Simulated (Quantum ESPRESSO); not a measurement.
# Strain and the band edges of KScS2 (invented, CuAu-ordered zincblende type)

Wanted: volume and shear deformation potentials of KScS2 (invented, CuAu-ordered zincblende type), with elastic constants from the same runs. The cell was relaxed beforehand at this level; its volume lies 14.7 % under that of the starting entry.

Calculated with Quantum ESPRESSO 7.5; DFT PBE, scalar-relativistic, plane waves, GBRV ultrasoft pseudopotentials.

Most raw output is cut from this account.

### 1. The starting structure

It takes space group P-4m2 (No. 115, tetragonal). The conventional cell has a = 4.134 Å, b = 4.134 Å, c = 7.229 Å, α = 90.00°, β = 90.00°, γ = 90.00°. Nearest to K lie 4 S at 3.07 Å. Nearest to Sc lie 4 S at 2.47 Å. Nearest to S lie 2 Sc at 2.47 Å and 2 K at 3.07 Å. Farther neighbours and most contacts between anions are not listed.

### 2. Ground state

The self-consistent density of the unstrained cell, on which its band runs build.

scf.in reads:

```
 &control
    calculation='scf',
    prefix='x',
    outdir='./tmp',
    pseudo_dir='./pseudo',
    tprnfor=.true.,
    tstress=.true.,
 /
 &system
    ibrav=0,
    nat=4,
    ntyp=3,
    ecutwfc=40.0,
    ecutrho=240.0,
    occupations='fixed',
    nbnd=18,
 /
 &electrons
    conv_thr=1.0d-12,
    mixing_beta=0.7,
    electron_maxstep=100,
 /
ATOMIC_SPECIES
 K      39.0983  K.upf
 Sc     44.9559  Sc.upf
 S      32.0600  S.upf
CELL_PARAMETERS angstrom
     4.133675339    0.000000000    0.000000000
     0.000000000    4.133675339    0.000000000
     0.000000000    0.000000000    7.229080863
ATOMIC_POSITIONS crystal
 K      0.000000000   0.000000000   0.000000000
 Sc     0.500000000   0.500000000   0.500000000
 S      0.000000000   0.500000000   0.313991545
 S      0.500000000   0.000000000   0.686008455
K_POINTS automatic
 6 6 4 0 0 0
```

Run with:

```sh
OMP_NUM_THREADS=1 mpirun -n 4 pw.x -nk 4 -in scf.in > scf.out
```

Wall time 22 s (4 MPI ranks of Arm Neoverse V2, shared host); peak memory 0.12 GiB.

Numbers from this step:

* free energy: -2720.6755 eV
* energy per atom: -680.1689 eV
* volume per atom: 30.88 Å³
* pressure: -0.1277 GPa
* gap on the ground-state mesh: 2.633 eV

At this level the gap is 2.63 eV on the k-mesh of the self-consistent run, which can miss the band edges.

### 3. Curvature at the band edges

The curvature is taken from levels at small steps around each extremum, in 13 directions and at two step lengths.

bands.in reads:

```
 &control
  verbosity = 'high'
    calculation='bands',
    prefix='x',
    outdir='./tmp',
    pseudo_dir='./pseudo',
 /
 &system
  nbnd = 26
    ibrav=0,
    nat=4,
    ntyp=3,
    ecutwfc=40.0,
    ecutrho=240.0,
    occupations='fixed',
 /
 &electrons
  diago_full_acc = .true.
  diago_thr_init = 1.0d-9
    conv_thr=1.0d-12,
    mixing_beta=0.7,
    electron_maxstep=100,
 /
ATOMIC_SPECIES
 K      39.0983  K.upf
 Sc     44.9559  Sc.upf
 S      32.0600  S.upf
CELL_PARAMETERS angstrom
     4.133675339    0.000000000    0.000000000
     0.000000000    4.133675339    0.000000000
     0.000000000    0.000000000    7.229080863
ATOMIC_POSITIONS crystal
 K      0.000000000   0.000000000   0.000000000
 Sc     0.500000000   0.500000000   0.500000000
 S      0.000000000   0.500000000   0.313991545
 S      0.500000000   0.000000000   0.686008455
K_POINTS crystal
 212
  -0.500000000 -0.500000000 -0.500000000 1
  -0.473684205 -0.500000000 -0.500000000 1
  -0.500000000 -0.473684205 -0.500000000 1
  -0.500000000 -0.500000000 -0.453978242 1
  -0.481391923 -0.481391923 -0.500000000 1
  -0.481391923 -0.518608077 -0.500000000 1
  -0.481391923 -0.500000000 -0.467457703 1
  -0.481391923 -0.500000000 -0.532542297 1
      [... 204 more points cut here ...]
```

Run with:

```sh
OMP_NUM_THREADS=1 mpirun -n 4 pw.x -nk 4 -in bands.in > bands.out
```

Run time: 83 s. Hardware: 4 MPI ranks; peak memory 0.09 GiB.

This step gave:

- gap: 2.633 eV
- least direct gap at the extrema: 2.793 eV

Principal masses from central differences at 0.008 and 0.03 1/Å; none where several bands meet, where no mass tensor could be fitted or where the gap at the point is too small for a parabola; 0.04 and 0.08 1/Å away from Γ, extrapolated to zero step, since the plane-wave count jumps with k. Band extrema:

```
      band  point    k1    k2    k3  valleys in the zone  degeneracy  E - E_VBM (eV)  direct gap there (eV)  m1 (m_e)  m2 (m_e)  m3 (m_e)  DOS mass of one valley (m_e)  conductivity mass (m_e)  non-parabolicity (1/eV)
conduction      A  -0.5  -0.5  -0.5                    1           2           2.633                  3.087         -         -         -                             -                        -                        -
conduction      Z     0     0  -0.5                    1           1           3.113                  3.131      4.45      4.45      4.65                          4.51                     4.51                        -
   valence      Γ     0     0     0                    1           2               0                  3.235         -         -         -                             -                        -                        -
   valence      M  -0.5  -0.5     0                    1           1         -0.1477                  2.793      1.03      11.8      11.8                          5.25                     2.63                        -
```

The refined gap is 2.633 eV, within a few meV of the value on the ground-state mesh.

### 4. Ground state of the strained cell: uniform, +1 %

Uniform scaling of the cell gives the volume potentials and the stiffness against it.

The cell differs from the one that the last finished run ended in (a 4.134 → 4.175 Å, b 4.134 → 4.175 Å, c 7.229 → 7.301 Å).

relax.in reads:

```
 &control
    calculation='relax',
    prefix='x',
    outdir='./tmp',
    pseudo_dir='./pseudo',
    tprnfor=.true.,
    tstress=.true.,
    forc_conv_thr=1.5d-04,
    etot_conv_thr=1.0d-06,
    nstep=40,
 /
 &system
    ibrav=0,
    nat=4,
    ntyp=3,
    ecutwfc=40.0,
    ecutrho=240.0,
    occupations='fixed',
    nbnd=18,
 /
 &electrons
    conv_thr=1.0d-10,
    mixing_beta=0.7,
    electron_maxstep=100,
 /
 &ions
 /
ATOMIC_SPECIES
 K      39.0983  K.upf
 Sc     44.9559  Sc.upf
 S      32.0600  S.upf
CELL_PARAMETERS angstrom
     4.175012092    0.000000000    0.000000000
     0.000000000    4.175012092    0.000000000
     0.000000000    0.000000000    7.301371672
ATOMIC_POSITIONS crystal
 K      0.000000000   0.000000000   0.000000000
 Sc     0.500000000   0.500000000   0.500000000
 S      0.000000000   0.500000000   0.313991545
 S      0.500000000   0.000000000   0.686008455
K_POINTS automatic
 4 4 2 0 0 0
```

Run with:

```sh
OMP_NUM_THREADS=1 mpirun -n 4 pw.x -nk 4 -in relax.in > relax.out
```

It took 45 s on 4 MPI ranks; peak memory 0.15 GiB.

Relaxation path:

```csv
step,energy less that of the first step (eV),largest force (eV/Å)
1,0.0000,0.1444
2,-0.0008,0.1217
3,-0.0015,0.0969
4,-0.0023,0.0598
5,-0.0027,0.0040
6,-0.0027,0.0000
```

The atoms that moved most (Å):

| atom | dx | dy | dz | length |
| --- | --- | --- | --- | --- |
| S4 | 0.000 | 0.000 | -0.019 | 0.019 |
| S3 | 0.000 | 0.000 | 0.019 | 0.019 |

Final coordinates:

```cif
data_structure
_symmetry_space_group_name_H-M 'P 1'
_symmetry_Int_Tables_number 1
_cell_length_a 4.1750
_cell_length_b 4.1750
_cell_length_c 7.3014
_cell_angle_alpha 90.000
_cell_angle_beta 90.000
_cell_angle_gamma 90.000
_cell_volume 127.27
loop_
_atom_site_label
_atom_site_type_symbol
_atom_site_fract_x
_atom_site_fract_y
_atom_site_fract_z
_atom_site_occupancy
K1 K 0.00000 0.00000 0.00000 1
Sc2 Sc 0.50000 0.50000 0.50000 1
S3 S 0.00000 0.50000 0.31660 1
S4 S 0.50000 0.00000 0.68340 1
```

A gap read on the k-mesh alone can miss the band edges.

The relaxation ends 0.7 meV an atom lower, with a largest force of 1.6e-5 eV/Å.

### 5. Strained cell: uniform, +1 %

The levels at the band extrema in this cell.

bands.in reads:

```
 &control
  verbosity = 'high'
    calculation='bands',
    prefix='x',
    outdir='./tmp',
    pseudo_dir='./pseudo',
 /
 &system
  nbnd = 24
    ibrav=0,
    nat=4,
    ntyp=3,
    ecutwfc=40.0,
    ecutrho=240.0,
    occupations='fixed',
 /
 &electrons
  diago_full_acc = .true.
  diago_thr_init = 1.0d-9
    conv_thr=1.0d-10,
    mixing_beta=0.7,
    electron_maxstep=100,
 /
 ATOMIC_SPECIES
 K      39.0983  K.upf
 Sc     44.9559  Sc.upf
 S      32.0600  S.upf
CELL_PARAMETERS angstrom
     4.175012092    0.000000000    0.000000000
     0.000000000    4.175012092    0.000000000
     0.000000000    0.000000000    7.301371672
ATOMIC_POSITIONS crystal
 K      0.000000000   0.000000000   0.000000000
 Sc     0.500000000   0.500000000   0.500000000
 S      0.000000000   0.500000000   0.316597606
 S      0.500000000   0.000000000   0.683402394
K_POINTS crystal
 3
   0.500000000  0.500000000  0.500000000 1
   0.000000000  0.000000000  0.500000000 1
   0.000000000  0.000000000  0.000000000 1
```

Run with:

```sh
OMP_NUM_THREADS=1 mpirun -n 4 pw.x -nk 4 -in bands.in > bands.out
```

Wall time 2.2 s (4 MPI ranks); peak memory 0.15 GiB; 8.6 s of CPU time.

From the highest filled level of the list; bands 1 to 16 are filled. Levels at the listed points:

```csv
k1,k2,k3,band 14 (eV),band 15 (eV),band 16 (eV),band 17 (eV),band 18 (eV),band 19 (eV)
0.5,0.5,0.5,-0.6296,-0.6296,-0.4068,2.615,2.615,3.325
0,0,0.5,-1.298,-0.0151,-0.0151,3.078,3.32,3.615
0,0,0,-1.178,0,0,3.159,3.318,3.323
```

### 6. Ground state of the strained cell: uniform, -1 %

The same strain reversed: the difference of the two runs gives the linear term.

The cell differs from the one that the last finished run ended in (a 4.175 → 4.092 Å, b 4.175 → 4.092 Å, c 7.301 → 7.157 Å).

relax.in, as its differences from that of step 4:

```diff
@@ -32,5 +32,5 @@
 CELL_PARAMETERS angstrom
-     4.175012092    0.000000000    0.000000000
-     0.000000000    4.175012092    0.000000000
-     0.000000000    0.000000000    7.301371672
+     4.092338586    0.000000000    0.000000000
+     0.000000000    4.092338586    0.000000000
+     0.000000000    0.000000000    7.156790054
 ATOMIC_POSITIONS crystal
```

Run with:

```sh
OMP_NUM_THREADS=1 mpirun -n 4 pw.x -nk 4 -in relax.in > relax.out
```

Run time: 45 s. Hardware: 4 MPI ranks; peak memory 0.15 GiB; 3 min of CPU time.

The steps of the relaxation:

| step | energy less that of the first step (eV) | largest force (eV/Å) |
| --- | --- | --- |
| 1 | 0.0000 | 0.1627 |
| 2 | -0.0010 | 0.1336 |
| 3 | -0.0019 | 0.1016 |
| 4 | -0.0027 | 0.0536 |
| 5 | -0.0030 | 0.0000 |
| 6 | -0.0030 | 0.0000 |

The atoms that moved most (Å):

| atom | dx | dy | dz | length |
| --- | --- | --- | --- | --- |
| S4 | 0.000 | 0.000 | 0.019 | 0.019 |
| S3 | 0.000 | 0.000 | -0.019 | 0.019 |

The relaxed structure:

```xyz
4
Lattice="4.0923 0.0000 0.0000 0.0000 4.0923 0.0000 0.0000 0.0000 7.1568" Properties=species:S:1:pos:R:3 pbc="T T T"
K     0.0000    0.0000    0.0000
Sc    2.0462    2.0462    3.5784
S     0.0000    2.0462    2.2285
S     2.0462    0.0000    4.9283
```

The relaxation ends 0.8 meV an atom lower, with a largest force of 1.7e-5 eV/Å.

### 7. Strained cell: uniform, -1 %

bands.in, as its differences from that of step 5:

```diff
@@ -28,5 +28,5 @@
 CELL_PARAMETERS angstrom
-     4.175012092    0.000000000    0.000000000
-     0.000000000    4.175012092    0.000000000
-     0.000000000    0.000000000    7.301371672
+     4.092338586    0.000000000    0.000000000
+     0.000000000    4.092338586    0.000000000
+     0.000000000    0.000000000    7.156790054
 ATOMIC_POSITIONS crystal
@@ -34,4 +34,4 @@
  Sc     0.500000000   0.500000000   0.500000000
- S      0.000000000   0.500000000   0.316597606
- S      0.500000000   0.000000000   0.683402394
+ S      0.000000000   0.500000000   0.311376269
+ S      0.500000000   0.000000000   0.688623731
 K_POINTS crystal
```

Run with:

```sh
OMP_NUM_THREADS=1 mpirun -n 4 pw.x -nk 4 -in bands.in > bands.out
```

It took 2.4 s on 4 MPI ranks; peak memory 0.15 GiB; 9.1 s of CPU time.

From the highest filled level of the list; bands 1 to 16 are filled. Levels at the listed points:

| k1 | k2 | k3 | band 14 (eV) | band 15 (eV) | band 16 (eV) | band 17 (eV) | band 18 (eV) | band 19 (eV) |
| --- | --- | --- | --- | --- | --- | --- | --- | --- |
| 0.5 | 0.5 | 0.5 | -0.6487 | -0.6487 | -0.5027 | 2.648 | 2.648 | 3.49 |
| 0 | 0 | 0.5 | -1.3 | -0.0231 | -0.0231 | 3.143 | 3.45 | 3.708 |
| 0 | 0 | 0 | -1.216 | 0 | 0 | 3.296 | 3.449 | 3.465 |

### 8. Ground state of the strained cell: along x, +1 %

A stretch along x gives the potentials and stresses for that axis.

The cell differs from the one that the last finished run ended in (a 4.092 → 4.175 Å, b 4.092 → 4.134 Å, c 7.157 → 7.229 Å).

relax.in, as its differences from that of step 6:

```diff
@@ -32,5 +32,5 @@
 CELL_PARAMETERS angstrom
-     4.092338586    0.000000000    0.000000000
-     0.000000000    4.092338586    0.000000000
-     0.000000000    0.000000000    7.156790054
+     4.175012092    0.000000000    0.000000000
+     0.000000000    4.133675339    0.000000000
+     0.000000000    0.000000000    7.229080863
 ATOMIC_POSITIONS crystal
```

Run with:

```sh
OMP_NUM_THREADS=1 mpirun -n 4 pw.x -nk 4 -in relax.in > relax.out
```

Run time: 91 s. Hardware: 4 MPI ranks; peak memory 0.15 GiB.

The steps of the relaxation:

```
step  energy less that of the first step (eV)  largest force (eV/Å)
   1                                   0.0000                0.1198
   2                                  -0.0005                0.0909
   3                                  -0.0008                0.0606
   4                                  -0.0010                0.0180
   5                                  -0.0011                0.0185
   6                                  -0.0011                0.0157
   7                                  -0.0011                0.0061
   8                                  -0.0011                0.0041
   9                                  -0.0011                0.0041
  10                                  -0.0011                0.0031
```

The atoms that moved most (Å):

```
atom     dx     dy      dz  length
  S3  0.000  0.000   0.012   0.012
 Sc2  0.000  0.000  -0.006   0.006
```

The relaxed structure:

```xyz
4
Lattice="4.1750 0.0000 0.0000 0.0000 4.1337 0.0000 0.0000 0.0000 7.2291" Properties=species:S:1:pos:R:3 pbc="T T T"
K     0.0000    0.0000   -0.0045
Sc    2.0875    2.0668    3.6087
S     0.0000    2.0668    2.2820
S     2.0875    0.0000    4.9573
```

The relaxation ends 0.3 meV an atom lower, with a largest force of 0.0031 eV/Å.

### 9. Strained cell: along x, +1 %

bands.in, as its differences from that of step 7:

```diff
@@ -28,10 +28,10 @@
 CELL_PARAMETERS angstrom
-     4.092338586    0.000000000    0.000000000
-     0.000000000    4.092338586    0.000000000
-     0.000000000    0.000000000    7.156790054
+     4.175012092    0.000000000    0.000000000
+     0.000000000    4.133675339    0.000000000
+     0.000000000    0.000000000    7.229080863
 ATOMIC_POSITIONS crystal
- K      0.000000000   0.000000000   0.000000000
- Sc     0.500000000   0.500000000   0.500000000
- S      0.000000000   0.500000000   0.311376269
- S      0.500000000   0.000000000   0.688623731
+ K      0.000000000   0.000000000  -0.000617174
+ Sc     0.500000000   0.500000000   0.499197557
+ S      0.000000000   0.500000000   0.315676154
+ S      0.500000000   0.000000000   0.685743463
 K_POINTS crystal
```

Run with:

```sh
OMP_NUM_THREADS=1 mpirun -n 4 pw.x -nk 4 -in bands.in > bands.out
```

The job ended after 2.5 s (4 MPI ranks; peak memory 0.15 GiB; 9.6 s of CPU time).

From the highest filled level of the list; bands 1 to 16 are filled. Levels at the listed points:

```csv
k1,k2,k3,band 14 (eV),band 15 (eV),band 16 (eV),band 17 (eV),band 18 (eV),band 19 (eV)
0.5,0.5,0.5,-0.6772,-0.6426,-0.4596,2.59,2.6,3.338
0,0,0.5,-1.323,-0.0877,-0.0172,3.07,3.327,3.645
0,0,0,-1.215,-0.0703,0,3.177,3.325,3.355
```

### 10. Ground state of the strained cell: along x, -1 %

The cell differs from the one that the last finished run ended in (a 4.175 → 4.092 Å).

relax.in, as its differences from that of step 8:

```diff
@@ -32,3 +32,3 @@
 CELL_PARAMETERS angstrom
-     4.175012092    0.000000000    0.000000000
+     4.092338586    0.000000000    0.000000000
      0.000000000    4.133675339    0.000000000
```

Run with:

```sh
OMP_NUM_THREADS=1 mpirun -n 4 pw.x -nk 4 -in relax.in > relax.out
```

Run time: 86 s. Hardware: 4 MPI ranks; peak memory 0.15 GiB; 5.7 min of CPU time.

Relaxation path:

```csv
step,energy less that of the first step (eV),largest force (eV/Å)
1,0.0000,0.1361
2,-0.0006,0.1002
3,-0.0010,0.0630
4,-0.0012,0.0208
5,-0.0012,0.0205
6,-0.0013,0.0138
7,-0.0013,0.0049
8,-0.0013,0.0043
9,-0.0013,0.0039
10,-0.0013,0.0028
```

The atoms that moved most (Å):

```csv
atom,dx,dy,dz,length
S3,0.000,0.000,-0.013,0.013
Sc2,0.000,0.000,0.006,0.006
```

Final coordinates:

```xyz
4
Lattice="4.0923 0.0000 0.0000 0.0000 4.1337 0.0000 0.0000 0.0000 7.2291" Properties=species:S:1:pos:R:3 pbc="T T T"
K     0.0000    0.0000    0.0045
Sc    2.0462    2.0668    3.6205
S     0.0000    2.0668    2.2570
S     2.0462    0.0000    4.9616
```

The relaxation ends 0.3 meV an atom lower, with a largest force of 0.0028 eV/Å.

### 11. Strained cell: along x, -1 %

bands.in, as its differences from that of step 9:

```diff
@@ -28,3 +28,3 @@
 CELL_PARAMETERS angstrom
-     4.175012092    0.000000000    0.000000000
+     4.092338586    0.000000000    0.000000000
      0.000000000    4.133675339    0.000000000
@@ -32,6 +32,6 @@
 ATOMIC_POSITIONS crystal
- K      0.000000000   0.000000000  -0.000617174
- Sc     0.500000000   0.500000000   0.499197557
- S      0.000000000   0.500000000   0.315676154
- S      0.500000000   0.000000000   0.685743463
+ K      0.000000000   0.000000000   0.000618913
+ Sc     0.500000000   0.500000000   0.500822625
+ S      0.000000000   0.500000000   0.312212652
+ S      0.500000000   0.000000000   0.686345810
 K_POINTS crystal
```

Run with:

```sh
OMP_NUM_THREADS=1 mpirun -n 4 pw.x -nk 4 -in bands.in > bands.out
```

Elapsed: 2.5 s, on 4 MPI ranks; peak memory 0.15 GiB; 9.6 s of CPU time.

From the highest filled level of the list; bands 1 to 16 are filled. Levels at the listed points:

```csv
k1,k2,k3,band 14 (eV),band 15 (eV),band 16 (eV),band 17 (eV),band 18 (eV),band 19 (eV)
0.5,0.5,0.5,-0.7083,-0.6736,-0.5202,2.593,2.604,3.406
0,0,0.5,-1.322,-0.0915,-0.02,3.078,3.371,3.617
0,0,0,-1.249,-0.0711,0,3.216,3.349,3.369
```

### 12. Ground state of the strained cell: along z, +1 %

A stretch along z gives the potentials and stresses for that axis.

The cell differs from the one that the last finished run ended in (a 4.092 → 4.134 Å, c 7.229 → 7.301 Å).

relax.in, as its differences from that of step 10:

```diff
@@ -32,5 +32,5 @@
 CELL_PARAMETERS angstrom
-     4.092338586    0.000000000    0.000000000
+     4.133675339    0.000000000    0.000000000
      0.000000000    4.133675339    0.000000000
-     0.000000000    0.000000000    7.229080863
+     0.000000000    0.000000000    7.301371672
 ATOMIC_POSITIONS crystal
```

Run with:

```sh
OMP_NUM_THREADS=1 mpirun -n 4 pw.x -nk 4 -in relax.in > relax.out
```

The job ended after 38 s (4 MPI ranks; peak memory 0.15 GiB).

### 13. Strained cell: along z, +1 %

bands.in, as its differences from that of step 11:

```diff
@@ -28,10 +28,10 @@
 CELL_PARAMETERS angstrom
-     4.092338586    0.000000000    0.000000000
+     4.133675339    0.000000000    0.000000000
      0.000000000    4.133675339    0.000000000
-     0.000000000    0.000000000    7.229080863
+     0.000000000    0.000000000    7.301371672
 ATOMIC_POSITIONS crystal
- K      0.000000000   0.000000000   0.000618913
- Sc     0.500000000   0.500000000   0.500822625
- S      0.000000000   0.500000000   0.312212652
- S      0.500000000   0.000000000   0.686345810
+ K      0.000000000   0.000000000   0.000000000
+ Sc     0.500000000   0.500000000   0.500000000
+ S      0.000000000   0.500000000   0.314577342
+ S      0.500000000   0.000000000   0.685422658
 K_POINTS crystal
```

Run with:

```sh
OMP_NUM_THREADS=1 mpirun -n 4 pw.x -nk 4 -in bands.in > bands.out
```

The job ended after 2.3 s (4 MPI ranks; peak memory 0.15 GiB).

From the highest filled level of the list; bands 1 to 16 are filled. Levels at the listed points:

```csv
k1,k2,k3,band 14 (eV),band 15 (eV),band 16 (eV),band 17 (eV),band 18 (eV),band 19 (eV)
0.5,0.5,0.5,-0.66,-0.66,-0.4655,2.62,2.62,3.409
0,0,0.5,-1.3,-0.0176,-0.0176,3.089,3.364,3.593
0,0,0,-1.212,0,0,3.205,3.312,3.362
```

(Continued in part 2 of 2.)

[Launcher and loader lines and one remark on files are left out of these logs.]

[Logs are printed without paths, hosts, clocks, repeated set-up lines and the standing remarks that a program may print on its own settings, such as how far it seeks lower states.]

[Hosts, paths, dates, database ids (printed as entryN), source tags and the programs' standing remarks are cut or masked in the printed files.]
